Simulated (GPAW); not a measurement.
**fluorene-2,7-dithiol between two Ir chains: transmission at several levels**

Aim: T(E), conductance and thermopower of fluorene-2,7-dithiol between two Ir chains, and what cheaper settings cost in accuracy.

Program: GPAW 26.7.0. Level of theory: GPAW LCAO, PAW setups; Landauer transmission from Green's functions with principal layers (ASE), zero bias. Results are calculated unless marked as measured.

### Step 1. The structure

The cell holds 37 atoms: 14 Ir, 2 S, 13 C and 8 H. Cell: a = 13.166 Å, b = 10.276 Å, c = 44.099 Å, α = 90.0°, β = 90.0°, γ = 90.0°. Regions: left lead, 7 atoms (7 Ir); channel, 23 atoms (2 S, 13 C and 8 H); right lead, 7 atoms (7 Ir). Vacuum lies along a and b. The structure is stacked along c, and the current runs across the ab planes.

### Step 2. Double-zeta polarised basis

The script solves lead and junction separately, takes H and S in the orbital basis, and joins semi-infinite leads through their self-energies; the dzp basis is the working standard.

Input file run.py:

```python
import json
import numpy as np
from ase import Atoms
from ase.transport.calculators import TransportCalculator
from gpaw import GPAW, FermiDirac
from gpaw.lcao.tools import get_lcao_hamiltonian
from scipy.linalg import eigh

# The junction with lead layers at both ends, along the third cell vector
device = Atoms(
    ['Ir', 'Ir', 'Ir', 'Ir', 'Ir', 'Ir', 'Ir', 'S', 'C', 'H', 'H', 'C', 'C', 'C', 'C', 'H', 'C', 'H', 'H', 'C', 'C', 'C', 'H', 'C', 'C', 'H', 'C', 'C', 'H', 'S', 'Ir', 'Ir', 'Ir', 'Ir', 'Ir', 'Ir', 'Ir'],
    positions=[
        [6.58312, 5.13811, 1.15000],
        [6.58312, 5.13811, 3.45000],
        [6.58312, 5.13811, 5.75000],
        [6.58312, 5.13811, 8.05000],
        [6.58312, 5.13811, 10.35000],
        [6.58312, 5.13811, 12.65000],
        [6.58312, 5.13811, 14.95000],
        [5.53020, 6.16562, 16.84620],
        [5.50754, 6.13579, 18.62750],
        [3.34234, 6.13839, 18.73550],
        [7.66862, 6.15367, 18.84838],
        [4.27134, 6.12986, 19.30227],
        [6.70619, 6.13557, 19.34902],
        [4.21037, 6.11287, 20.70130],
        [6.63600, 6.11890, 20.73371],
        [3.25000, 6.10739, 21.20554],
        [5.39794, 6.10635, 21.41160],
        [8.39138, 5.21617, 21.61096],
        [8.37855, 7.02622, 21.63158],
        [7.78004, 6.11569, 21.72768],
        [5.64879, 6.09142, 22.83709],
        [7.04361, 6.09546, 23.05158],
        [3.70038, 6.08081, 23.76269],
        [4.77511, 6.07848, 23.91032],
        [7.58176, 6.08438, 24.32909],
        [8.65729, 6.09098, 24.47571],
        [5.30955, 6.06688, 25.20504],
        [6.70229, 6.06431, 25.41658],
        [4.62670, 6.06554, 26.05174],
        [7.35973, 6.05795, 27.07253],
        [6.58312, 5.13811, 29.14877],
        [6.58312, 5.13811, 31.44877],
        [6.58312, 5.13811, 33.74877],
        [6.58312, 5.13811, 36.04877],
        [6.58312, 5.13811, 38.34877],
        [6.58312, 5.13811, 40.64877],
        [6.58312, 5.13811, 42.94877]],
    cell=[[13.16624, 0.0, 0.0], [0.0, 10.27622, 0.0], [0.0, 0.0, 44.09877]],
    pbc=True)

# One principal layer of the lead: the first 5 atoms of the device
lead = Atoms(
    ['Ir', 'Ir', 'Ir', 'Ir', 'Ir'],
    positions=[
        [6.58312, 5.13811, 1.15000],
        [6.58312, 5.13811, 3.45000],
        [6.58312, 5.13811, 5.75000],
        [6.58312, 5.13811, 8.05000],
        [6.58312, 5.13811, 10.35000]],
    cell=[[13.16624, 0.0, 0.0], [0.0, 10.27622, 0.0], [0.0, 0.0, 11.5]],
    pbc=True)

settings = dict(mode='lcao', basis='dzp', xc='PBE', h=0.2,
                occupations=FermiDirac(0.1), maxiter=250,
                mixer=dict(beta=0.1, nmaxold=8, weight=100.0),
                convergence=dict(density=0.0001))
energies = np.arange(-3, 3 + 1e-9, 0.075)
eta = 0.0001
n1, n2 = 1, 1
# k and -k transmit alike, so half of the mesh across the current serves
mesh = [(i, j) for i in range(n1) for j in range(n2) if (i, j) <= (-i % n1, -j % n2)]
weights = np.array([1 if (i, j) == (-i % n1, -j % n2) else 2 for i, j in mesh]) / (n1 * n2)


def ground_state(atoms, size, txt):
    atoms.calc = GPAW(kpts={'size': size, 'gamma': True}, symmetry={'tolerance': 1e-3}, txt=txt, **settings)
    atoms.get_potential_energy()
    return atoms.calc.get_fermi_level()


def blocks(atoms, fermi, points, nz, cells):
    """H - E_F S and S between cell 0 and the cells above it, at each point across the current."""
    kz = np.arange(nz) / nz
    calc = atoms.calc.fixed_density(kpts=[(*k, z) for k in points for z in kz], symmetry='off', txt=None)
    H, S = get_lcao_hamiltonian(calc)
    H = (H - fermi * S).reshape(len(H), len(points), nz, *S.shape[1:])
    S = S.reshape(H.shape[1:])
    phases = [np.exp(-2j * np.pi * kz * R) / nz for R in cells]
    return [(np.einsum('skzij,z->ksij', H, p), np.einsum('kzij,z->kij', S, p)) for p in phases]


def pair(a, b):
    return np.block([[a, b], [b.T.conj(), a]])


def count_channels(h, s, cells, nk=240):
    """Half the number of times that the lead's bands cross each energy, unfolded to its shortest repeat."""
    b = len(h) // cells
    bands = []
    for k in (np.arange(nk + 1) + 0.5) / nk:
        hk, sk = h[:b, :b].copy(), s[:b, :b].copy()
        for R in range(1, cells):
            phase, block = np.exp(2j * np.pi * k * R), slice(R * b, (R + 1) * b)
            hk += h[:b, block] * phase + (h[:b, block] * phase).T.conj()
            sk += s[:b, block] * phase + (s[:b, block] * phase).T.conj()
        w, u = eigh(sk)
        x = u[:, w > 1e-5] / w[w > 1e-5]**0.5  # drop near-dependent combinations
        bands.append(np.r_[eigh(x.T.conj() @ hk @ x, eigvals_only=True), [1e9] * (w <= 1e-5).sum()])
    below = np.array(bands)[:, :, None] < energies
    return (below[1:] != below[:-1]).sum((0, 1)) / 2


fermi_lead = ground_state(lead, (1, 1, 10), 'lead.txt')
fermi_device = ground_state(device, (1, 1, 2), 'device.txt')
T, channels, eigen, tail, misfit, shifts = [], [], [], 0.0, 0.0, []
for first in range(0, len(mesh), 81):
    points = [(i / n1, j / n2) for i, j in mesh[first:first + 81]]
    (H0k, S0k), (H1k, S1k), (H2k, _) = blocks(lead, fermi_lead, points, 5, range(3))
    [(Hk, Sk)] = blocks(device, fermi_device, points, 2, [0])
    tail = max(tail, abs(H2k).max())
    for H0, S0, H1, S1, H, S in zip(H0k, S0k, H1k, S1k, Hk, Sk):
        n = len(S0)
        # Shift the lead onto the potential of the device's first layer
        shift = ((H[:, 0, 0] - H0[:, 0, 0]) / S0[0, 0]).real.mean()
        shifts.append(shift)
        misfit = max(misfit, abs(H[:, :n, :n] - H0 - shift * S0).max())
        Tk, Ck, Ek = [], [], []
        for s in range(len(H)):
            t = s % len(H0)  # a lead without moments serves both spins
            h1, s1 = pair(H0[t] + shift * S0, H1[t] + shift * S1), pair(S0, S1)
            leads = dict(h1=h1, s1=s1, energies=energies, eta=eta, eta1=eta, eta2=eta)
            calc = TransportCalculator(h=H[s], s=S, eigenchannels=3, **leads)
            Tk.append(calc.get_transmission())
            Ek.append(np.sort(calc.eigenchannels_ne, axis=0)[::-1])
            Ck.append(count_channels(h1, s1, 10))
        T.append(Tk)
        channels.append(Ck)
        eigen.append(Ek)
T, channels = np.array(T), np.array(channels)
mean, open_channels = np.einsum('kse,k->se', T, weights), np.einsum('kse,k->se', channels, weights)

print(f'basis functions: device {len(S)}, principal layer {n}')
print(f'Fermi level: lead {fermi_lead:.4f} eV, device {fermi_device:.4f} eV; lead shifted by {np.mean(shifts):.4f} eV')
print(f'largest coupling past the next layer {tail:.2e} eV, largest misfit of the first layer {misfit:.3f} eV')
print('  E-E_F (eV)   ' + 'T (one spin)  channels')
for e, t, c in zip(energies, mean.T, open_channels.T):
    print(f'{e:10.3f}  ', *[f'{x:11.4e}' for x in t], *[f'{x:9.4f}' for x in c])

kT = 8.617333e-5 * 200
fine = np.linspace(energies[0], energies[-1], 4001)
both = np.exp(np.interp(fine, energies, np.log(np.maximum(mean.sum(0) * 2 / len(mean), 1e-30))))
fermi = lambda mu: 1 / (1 + np.exp(np.clip((fine - mu) / kT, -200, 200)))
slope = fermi(0) * (1 - fermi(0)) / kT
G = np.trapezoid(both * slope, fine) / 2
seebeck = -np.trapezoid(both * slope * fine, fine) / (2 * G * 200) * 1e6
print(f'conductance at 200 K: {G:.5g} G0 a cell; thermopower {seebeck:.4g} uV/K')
bias = [0.1, 0.2, 0.5, 1.0, 1.5, 2.0]
current = [38.74 * np.trapezoid(both * (fermi(V / 2) - fermi(-V / 2)), fine) for V in bias]
for V, I in zip(bias, current):
    print(f'current from the zero-bias T(E) at {V} V: {I:.5g} uA')
zero = abs(energies).argmin()
json.dump(dict(energies=energies.tolist(), T=mean.tolist(), channels=open_channels.tolist(), G=G, seebeck=seebeck,
               bias=bias, current=current, tail=tail, misfit=misfit, shift=np.mean(shifts), n_device=len(S), n_lead=n,
               fermi=[fermi_lead, fermi_device], energy=device.get_potential_energy(),
               moments=device.get_magnetic_moments().tolist(), mesh=mesh, weights=weights.tolist(),
               T_k=T[:, :, zero].tolist(), eigen=np.array(eigen[0]).tolist()), open('result.json', 'w'))
```

Launch:

```bash
$ OMP_NUM_THREADS=1 OPENBLAS_NUM_THREADS=1 python run.py
```

The log of the run:

```text
basis functions: device 613, principal layer 135
Fermi level: lead -4.4869 eV, device -4.2203 eV; lead shifted by -0.0111 eV
largest coupling past the next layer 1.48e-06 eV, largest misfit of the first layer 0.211 eV
  E-E_F (eV)   T (one spin)  [channel counts left out]
    -3.000    8.1430e-02
    -2.925    1.0494e-01
    -2.850    1.4577e-01
    -2.775    2.1635e-01
    -2.700    3.4018e-01
    -2.625    5.4781e-01
    -2.550    8.2301e-01
    -2.475    9.9456e-01
    -2.400    9.2416e-01
    -2.325    7.4877e-01
    -2.250    5.9803e-01
    -2.175    4.9436e-01
    -2.100    4.2188e-01
    -2.025    3.1908e-01
    -1.950    6.6104e-01
    -1.875    5.4893e-01
[...]
2.475    5.2345e-02
     2.550    1.2827e-01
     2.625    5.0645e-01
     2.700    6.7647e-01
     2.775    1.5977e-01
     2.850    1.3518e-01
     2.925    7.3399e-02
     3.000    5.9231e-01
conductance at 200 K: 0.6725 G0 a cell; thermopower -14.66 uV/K
current from the zero-bias T(E) at 0.1 V: 5.2758 uA
current from the zero-bias T(E) at 0.2 V: 10.4 uA
current from the zero-bias T(E) at 0.5 V: 19.91 uA
current from the zero-bias T(E) at 1.0 V: 32.134 uA
current from the zero-bias T(E) at 1.5 V: 48.33 uA
current from the zero-bias T(E) at 2.0 V: 67.576 uA
```

Elapsed: 6.4 min, on 1 thread of Arm Neoverse V1, shared host; peak memory 2.2 GiB.

This step gave:

```
conductance                                    : 0.6725 G₀
largest coupling past the next principal layer : 1.48e-6 eV
largest misfit of the first principal layer    : 0.2108 eV
shift that aligns the lead                     : -0.01108 eV
basis functions of the junction                : 613
basis functions of a principal layer           : 135
transmission at the Fermi level (one spin)     : 0.6456
```

One spin. Transmission, zone mean against energy, zero at the Fermi level:

| energy (eV) | transmission, zone mean |
| --- | --- |
| -3.00 | 0.0814 |
| -2.77 | 0.216 |
| -2.55 | 0.823 |
| -2.48 | 0.995 |
| -2.40 | 0.924 |
| -2.17 | 0.494 |
| -1.95 | 0.661 |
| -1.73 | 0.642 |
| -1.57 | 0.871 |
| -1.43 | 0.995 |
| -1.35 | 0.961 |
| -1.12 | 0.991 |
| -0.90 | 0.991 |
| -0.75 | 0.939 |
| -0.53 | 0.686 |
| -0.30 | 0.456 |
| -0.07 | 0.568 |
| 0.00 | 0.646 |
| 0.07 | 0.940 |
| 0.30 | 0.116 |
| 0.53 | 0.0434 |
| 0.75 | 0.0221 |
| 0.90 | 0.0153 |
| 1.12 | 0.0123 |
| 1.35 | 0.0111 |
| 1.57 | 0.0108 |
| 1.73 | 0.0105 |
| 1.95 | 0.00394 |
| 2.17 | 0.00843 |
| 2.40 | 0.0278 |
| 2.55 | 0.128 |
| 2.70 | 0.676 |
| 2.77 | 0.160 |
| 3.00 | 0.592 |

Not self-consistent under bias; the bias window is split evenly. Table of current through one cell, from the zero-bias transmission by bias:

| bias (V) | current through one cell, from the zero-bias transmission (μA) |
| --- | --- |
| 0.100 | 5.28 |
| 0.200 | 10.4 |
| 0.500 | 19.9 |
| 1.000 | 32.1 |
| 1.500 | 48.3 |
| 2.000 | 67.6 |

Table of transmission of the three most open eigenchannels by energy, zero at the Fermi level:

| energy (eV) | channel 1 | channel 2 | channel 3 |
| --- | --- | --- | --- |
| -3.00 | 0.0811 | 3.3e-4 | 1.2e-5 |
| -2.77 | 0.216 | 3.9e-4 | 4.7e-6 |
| -2.55 | 0.823 | 5.0e-4 | 1.1e-6 |
| -2.40 | 0.923 | 6.6e-4 | 8.9e-8 |
| -2.17 | 0.493 | 0.00119 | 4.7e-7 |
| -1.95 | 0.658 | 0.00256 | 3.2e-6 |
| -1.73 | 0.640 | 0.00265 | 7.1e-6 |
| -1.57 | 0.869 | 0.00217 | 5.9e-6 |
| -1.35 | 0.960 | 8.6e-4 | 6.6e-6 |
| -1.12 | 0.990 | 0.00102 | 1.5e-5 |
| -0.90 | 0.990 | 8.5e-4 | 1.6e-5 |
| -0.75 | 0.938 | 8.5e-4 | 1.8e-5 |
| -0.53 | 0.685 | 9.1e-4 | 2.0e-5 |
| -0.30 | 0.455 | 9.6e-4 | 2.1e-5 |
| -0.07 | 0.568 | 7.2e-4 | 2.2e-5 |
| 0.00 | 0.645 | 6.0e-4 | 2.1e-5 |
| 0.07 | 0.939 | 3.6e-4 | 1.3e-5 |
| 0.30 | 0.116 | 2.3e-4 | 7.7e-6 |
| 0.53 | 0.0432 | 1.6e-4 | 5.3e-6 |
| 0.75 | 0.0220 | 1.1e-4 | 3.5e-6 |
| 0.90 | 0.0153 | 4.2e-5 | 2.2e-6 |
| 1.12 | 0.0122 | 4.3e-5 | 2.1e-6 |
| 1.35 | 0.0111 | 4.5e-5 | 2.0e-6 |
| 1.57 | 0.0107 | 4.4e-5 | 1.8e-6 |
| 1.73 | 0.0105 | 3.8e-5 | 1.5e-6 |
| 1.95 | 0.00394 | 6.8e-12 | 0 |
| 2.17 | 0.00843 | 0 | 0 |
| 2.40 | 0.0278 | 0 | 0 |
| 2.55 | 0.128 | 0 | 0 |
| 2.77 | 0.160 | 2.5e-11 | 9.1e-12 |
| 3.00 | 0.586 | 0.00677 | 1.2e-5 |

Couplings past the next layer reach 1.5e-6 eV, small enough to drop; the matrix elements of the cell's first layer differ from the bulk lead's by up to 0.21 eV. That layer keeps its own values in the calculation, and only beyond it is the lead taken as perfect. The Fermi levels of lead and junction count from different zeros of potential, one for each periodic cell; with both set to zero, the small remaining shift is what aligns them. Without spin-orbit coupling, which is large for these atoms, channel counts and T are those of the scalar-relativistic bands. By hand: G = 0.6725 × 77.48 μS = 52.1 μS, a resistance of 19.2 kΩ; at 0.1 V a linear junction would pass 5.21 μA, and the integral over the bias window gives 5.28 μA.

### Step 3. Single-zeta polarised basis

One radial function a shell plus polarisation makes the matrices smaller; the question is what that costs.

run.py: that of step 2 with these lines changed.

```diff
@@ -64,3 +64,3 @@
 
-settings = dict(mode='lcao', basis='dzp', xc='PBE', h=0.2,
+settings = dict(mode='lcao', basis='szp(dzp)', xc='PBE', h=0.2,
                 occupations=FermiDirac(0.1), maxiter=250,
```

The log of the run:

```text
basis functions: device 377, principal layer 75
Fermi level: lead -4.2056 eV, device -4.2811 eV; lead shifted by -0.0173 eV
largest coupling past the next layer 1.48e-06 eV, largest misfit of the first layer 0.233 eV
  E-E_F (eV)   T (one spin)  [channel counts left out]
    -3.000    9.7650e-02
    -2.925    1.7168e-01
    -2.850    3.3445e-01
    -2.775    6.7483e-01
    -2.700    9.9579e-01
    -2.625    7.4604e-01
    -2.550    3.0246e-01
    -2.475    9.4582e-01
    -2.400    4.7489e-01
    -2.325    3.3304e-01
    -2.250    3.0384e-01
    -2.175    2.8671e-01
    -2.100    2.8994e-01
    -2.025    3.1028e-01
    -1.950    3.4927e-01
    -1.875    4.1133e-01
[...]
2.475    5.3638e-02
     2.550    3.0239e-02
     2.625    4.6745e-02
     2.700    5.4437e-02
     2.775    9.3764e-02
     2.850    2.3231e-02
     2.925    3.1332e-02
     3.000    3.5271e-02
conductance at 200 K: 0.38996 G0 a cell; thermopower 0.1581 uV/K
current from the zero-bias T(E) at 0.1 V: 2.9508 uA
current from the zero-bias T(E) at 0.2 V: 5.5434 uA
current from the zero-bias T(E) at 0.5 V: 10.407 uA
current from the zero-bias T(E) at 1.0 V: 16.149 uA
current from the zero-bias T(E) at 1.5 V: 23.664 uA
current from the zero-bias T(E) at 2.0 V: 36.163 uA
```

The job ended after 4.2 min (1 thread; peak memory 2.2 GiB).

This step gave:

| Quantity | Value |
| --- | --- |
| conductance | 0.3900 G₀ |
| largest misfit of the first principal layer | 0.2334 eV |
| shift that aligns the lead | -0.01731 eV |
| basis functions of the junction | 377 |
| basis functions of a principal layer | 75 |
| transmission at the Fermi level (one spin) | 0.4099 |

One spin. Table of transmission, zone mean by energy, zero at the Fermi level:

energy (eV), transmission, zone mean and a bar:
```
  -3.0000      0.098 ##
  -2.7750      0.675 ####################
  -2.7000      0.996 ##############################
  -2.4750      0.946 ############################
  -2.2500      0.304 #########
  -2.0250      0.310 #########
  -1.7250      0.620 ##################
  -1.5000      0.938 ############################
  -1.3500      0.975 #############################
  -1.2750      0.918 ############################
  -0.9750      0.766 #######################
  -0.7500      0.481 ##############
  -0.5250      0.287 ########
  -0.2250      0.221 ######
   0.0000      0.410 ############
   0.2250      0.091 ##
   0.5250      0.032 
   0.7500      0.021 
   0.9750      0.018 
   1.2750      0.021 
   1.5000      0.028 
   1.7250      0.047 #
   2.0250      0.116 ###
   2.1750      0.636 ###################
   2.2500      0.150 ####
   2.4750      0.054 #
   2.7750      0.094 ##
   3.0000      0.035 #
```

Not self-consistent under bias; the bias window is split evenly. Current through one cell, from the zero-bias transmission against bias:

| bias (V) | current through one cell, from the zero-bias transmission (μA) |
| --- | --- |
| 0.100 | 2.95 |
| 0.200 | 5.54 |
| 0.500 | 10.4 |
| 1.000 | 16.1 |
| 1.500 | 23.7 |
| 2.000 | 36.2 |

Transmission of the three most open eigenchannels against energy, zero at the Fermi level:

| energy (eV) | channel 1 | channel 2 | channel 3 |
| --- | --- | --- | --- |
| -3.00 | 0.0976 | 6.0e-5 | 8.7e-8 |
| -2.85 | 0.334 | 7.0e-5 | 2.7e-7 |
| -2.70 | 0.996 | 8.4e-5 | 5.9e-7 |
| -2.55 | 0.302 | 9.7e-5 | 8.7e-7 |
| -2.33 | 0.333 | 1.3e-4 | 1.0e-5 |
| -2.17 | 0.286 | 3.8e-4 | 2.7e-6 |
| -2.02 | 0.310 | 6.7e-4 | 4.0e-6 |
| -1.88 | 0.410 | 9.6e-4 | 5.3e-6 |
| -1.73 | 0.619 | 0.00107 | 6.2e-6 |
| -1.57 | 0.865 | 8.9e-4 | 6.7e-6 |
| -1.35 | 0.974 | 4.2e-4 | 7.1e-6 |
| -1.20 | 0.878 | 4.3e-4 | 1.3e-5 |
| -1.05 | 0.833 | 4.4e-4 | 1.4e-5 |
| -0.90 | 0.653 | 4.0e-4 | 1.5e-5 |
| -0.75 | 0.481 | 4.2e-4 | 1.6e-5 |
| -0.60 | 0.325 | 4.4e-4 | 1.7e-5 |
| -0.38 | 0.242 | 5.0e-4 | 1.8e-5 |
| -0.23 | 0.220 | 6.2e-4 | 2.2e-5 |
| -0.07 | 0.347 | 4.6e-4 | 2.3e-5 |
| 0.00 | 0.409 | 3.8e-4 | 2.1e-5 |
| 0.07 | 0.354 | 3.1e-4 | 1.7e-5 |
| 0.23 | 0.0912 | 1.6e-4 | 8.2e-6 |
| 0.38 | 0.0488 | 1.3e-4 | 6.3e-6 |
| 0.60 | 0.0274 | 1.0e-4 | 4.2e-6 |
| 0.75 | 0.0210 | 7.4e-5 | 3.0e-6 |
| 0.90 | 0.0178 | 2.8e-5 | 1.8e-6 |
| 1.05 | 0.0179 | 3.0e-5 | 1.7e-6 |
| 1.20 | 0.0194 | 3.2e-5 | 1.7e-6 |
| 1.35 | 0.0224 | 3.4e-5 | 1.6e-6 |
| 1.57 | 0.0324 | 3.7e-5 | 1.5e-6 |
| 1.73 | 0.0465 | 3.5e-5 | 1.4e-6 |
| 1.88 | 0.0660 | 2.4e-5 | 9.3e-7 |
| 2.02 | 0.116 | 0 | 0 |
| 2.17 | 0.636 | 0 | 0 |
| 2.33 | 0.0507 | 0 | 0 |
| 2.55 | 0.0302 | 6.8e-11 | 0 |
| 2.70 | 0.0539 | 5.1e-4 | 1.4e-6 |
| 2.85 | 0.0213 | 0.00192 | 2.2e-5 |
| 3.00 | 0.0351 | 1.6e-4 | 2.4e-5 |

The conductance, 0.390 G₀, lies 42 % below that of the dzp run.

### Step 4. GPAW, sz: basis = "sz(dzp)"

One function for each valence shell of the setup, as for a first survey of a large system.

run.py: that of step 3 with these lines changed.

```diff
@@ -64,3 +64,3 @@
 
-settings = dict(mode='lcao', basis='szp(dzp)', xc='PBE', h=0.2,
+settings = dict(mode='lcao', basis='sz(dzp)', xc='PBE', h=0.2,
                 occupations=FermiDirac(0.1), maxiter=250,
```

The log of the run:

```text
basis functions: device 236, principal layer 60
Fermi level: lead -4.2223 eV, device -4.3574 eV; lead shifted by -0.0195 eV
largest coupling past the next layer 1.47e-06 eV, largest misfit of the first layer 0.134 eV
  E-E_F (eV)   T (one spin)  channels
    -3.000    5.4457e-01    3.0000
    -2.925    9.9356e-01    3.0000
    -2.850    3.3885e-01    3.0000
[...]
2.925    1.8611e-02    3.0000
     3.000    2.0085e-02    3.0000
conductance at 200 K: 0.25952 G0 a cell; thermopower 2.615 uV/K
current from the zero-bias T(E) at 0.1 V: 1.9584 uA
current from the zero-bias T(E) at 0.2 V: 3.662 uA
current from the zero-bias T(E) at 0.5 V: 6.8256 uA
current from the zero-bias T(E) at 1.0 V: 10.441 uA
current from the zero-bias T(E) at 1.5 V: 15.052 uA
current from the zero-bias T(E) at 2.0 V: 23.429 uA
```

Elapsed: 3.1 min, on 1 thread; peak memory 2.1 GiB.

This step gave:

| Item | Value |
| --- | --- |
| conductance | 0.2595 G₀ |
| largest coupling past the next principal layer | 1.47e-6 eV |
| largest misfit of the first principal layer | 0.1337 eV |
| shift that aligns the lead | -0.01951 eV |
| basis functions of the junction | 236 |
| basis functions of a principal layer | 60 |
| transmission at the Fermi level (one spin) | 0.2746 |
| open channels of the lead at the Fermi level (one spin) | 6 |

The conductance, 0.260 G₀, lies 61 % below that of the dzp run.

(Continued in part 2 of 3.)

[Logs are printed without paths, hosts, clocks, repeated set-up lines and the standing remarks that a program may print on its own settings, such as how far it seeks lower states.]

[Hosts, paths, dates, database ids (printed as entryN), source tags and the programs' standing remarks are cut or masked in the printed files.]
